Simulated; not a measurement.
# BiN (built on the sites of a database entry of YN), mode at Γ of 204.1i cm⁻¹, pattern of space group no. 107: energy from the parent against largest atomic shift, fitted and tested on a withheld row

System: BiN (built on the sites of a database entry of YN), mode at Γ of 204.1i cm⁻¹, pattern of space group no. 107, 1 Bi and 1 N in the cell. Cell as run: a = 3.593, b = 3.593, c = 3.593 Å, angles 60.0, 60.0, 60.0°, 2 atoms. From the study “BiN (built on the sites of a database entry of YN): a soft mode frozen in”.

Method: DFT PBEsol, scalar-relativistic, plane waves, PAW. Settings shared by all rows: cutoff 420 eV. Each path keeps the symmetry of its pattern, so a lower phase may lie along a pattern not tried.

Results; the value marked ? is withheld:

```csv
largest atomic shift (Å),energy from the parent (meV/atom)
0,0.00
0.04,-0.91
0.08,-3.50
0.14,-9.69
0.22,-18.22
0.32,?
0.45,52.83
```

Choose a law, fit it, and give the withheld energy from the parent (largest atomic shift = 0.32 Å).

**Law.** Measured from the parent, where it is zero, the energy is expanded in even powers of the amplitude, as for a mode whose two signs are alike. In symbols, E = c2 u² + c4 u⁴ + c6 u⁶, with energy from the parent in meV/atom.

**Fit.** Least squares on 5 rows gives c2 = -574.099, c4 = 4070.99 and c6 = 258.819.

```csv
largest atomic shift (Å),computed,fit,computed − fit
0.04,-0.91,-0.908,-0.002
0.08,-3.50,-3.507,0.007
0.14,-9.69,-9.686,-0.004
0.22,-18.22,-18.221,0.001
0.45,52.83,52.830,0.000
```

The quadratic term is negative, so the parent is unstable along this mode; the fit's minimum lies at u = 0.265 Å, 20.2 meV/atom down.

**Prediction.** At largest atomic shift = 0.32 Å the law predicts -15.822 meV/atom. The computed value is -15.61 meV/atom, 0.212 above the prediction (1.3 % of it). The row lies between fitted rows, so this is an interpolation. The miss is 56 times the rms residual of the fit, 0.004.

Wall times in the study that this comes from, which may hold more runs than are used here (PBEsol, BiN, 2 atoms, cutoff 420 eV), all on 4 threads of Arm Neoverse V2, shared host:

| run | k-mesh | q-mesh | runs | wall time |
| --- | --- | --- | --- | --- |
| SCF | 8×8×8 | – | 1 | 0.33 s |
| cell relaxation | 8×8×8 | – | 1 | 3 s |
| cell relaxation | 10×10×10 | – | 1 | 1.7 s |
| cell relaxation | 12×12×12 | – | 1 | 2.1 s |
| DFPT phonons | 12×12×12 | – | 1 | 4.7 s |
| DFPT phonons | 12×12×12 | 4×4×4 | 1 | 2.7 min |
| SCF | 12×12×12 | – | 8 | 0.56 to 2 s each |

[Logs are printed without paths, hosts, clocks, repeated set-up lines and the standing remarks that a program may print on its own settings, such as how far it seeks lower states.]

[Hosts, paths, dates, database ids (printed as entryN), source tags and the programs' standing remarks are cut or masked in the printed files.]
